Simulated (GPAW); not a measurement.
Records of electronic-structure calculations.

```
! title: Near-edge structure at the N K edge of wurtzite (AlN)₁₋ₓ(InN)ₓ at x = 0.75
! method: X-ray absorption from dipole matrix elements to empty bands, plane-wave PAW PBE (and 2 further levels or steps)
! program: GPAW 26.7.0
! settings of one run: absorber element N, edge K, core hole XCH, cutoff 500 eV, 3×3×3 k-mesh, smearing width 0.04 eV, charge keyword -1 e, hole distance 5.523 Å, k mesh spectrum 4×4×4, empty bands 117, core width tabulated 0.1163 eV
! cost: 6 runs, 18 min in all on 4 MPI ranks of Arm Neoverse V1, shared host (the runs of this entry)
! notes: The holes are only 5.5 Å apart, so the shape is probably not converged with cell size; no larger cell was run here. The mesh is coarse (0.28 Å⁻¹ between points), so small maxima may be mesh ripples.
! absorber and edge: N K, atom 2 of the ground-state input (counted from 1)
! surroundings: 1 Al at 1.91 Å, 2 In at 2.17 Å and 1 In at 2.18 Å (distorted tetrahedral)
! highest intensity below 16 eV: 5.4 eV above the zero, height 2.13
! photon energy of the zero, with the added terms: 397.2 eV (raw 405.0 eV; uncertain by a few eV)
CELL_PARAMETERS angstrom
6.87350 0.00000 0.00000
0.00000 5.95263 0.00000
0.00000 0.00000 5.52275
ATOMIC_POSITIONS crystal
In 0.98388 0.99605 0.00037
N 0.97380 0.34626 0.10610
In 0.98417 0.33778 0.50024
N 0.97342 0.98767 0.60614
In 0.24985 0.49617 0.00315
N 0.24964 0.84315 0.11216
In 0.24948 0.83763 0.50327
N 0.24991 0.49057 0.61212
In 0.51531 0.99608 0.00053
N 0.52600 0.34615 0.10625
In 0.51565 0.33761 0.50046
N 0.52565 0.98741 0.60631
Al 0.74983 0.50919 0.00057
N 0.74972 0.79640 0.15474
Al 0.74956 0.82463 0.50067
N 0.74987 0.53733 0.65468
```

[Logs are printed without paths, hosts, clocks, repeated set-up lines and the standing remarks that a program may print on its own settings, such as how far it seeks lower states.]

[Hosts, paths, dates, database ids (printed as entryN), source tags and the programs' standing remarks are cut or masked in the printed files.]

[Lists of maxima count a maximum above −3 eV only where it reaches 4 % of the highest in the window and stands out from its surroundings by 2 % of it (1.5 % where it reaches 55 %); shoulders and weaker maxima are passed over, and of the rest the first, up to two pre-edge ones and the few strongest are named.]
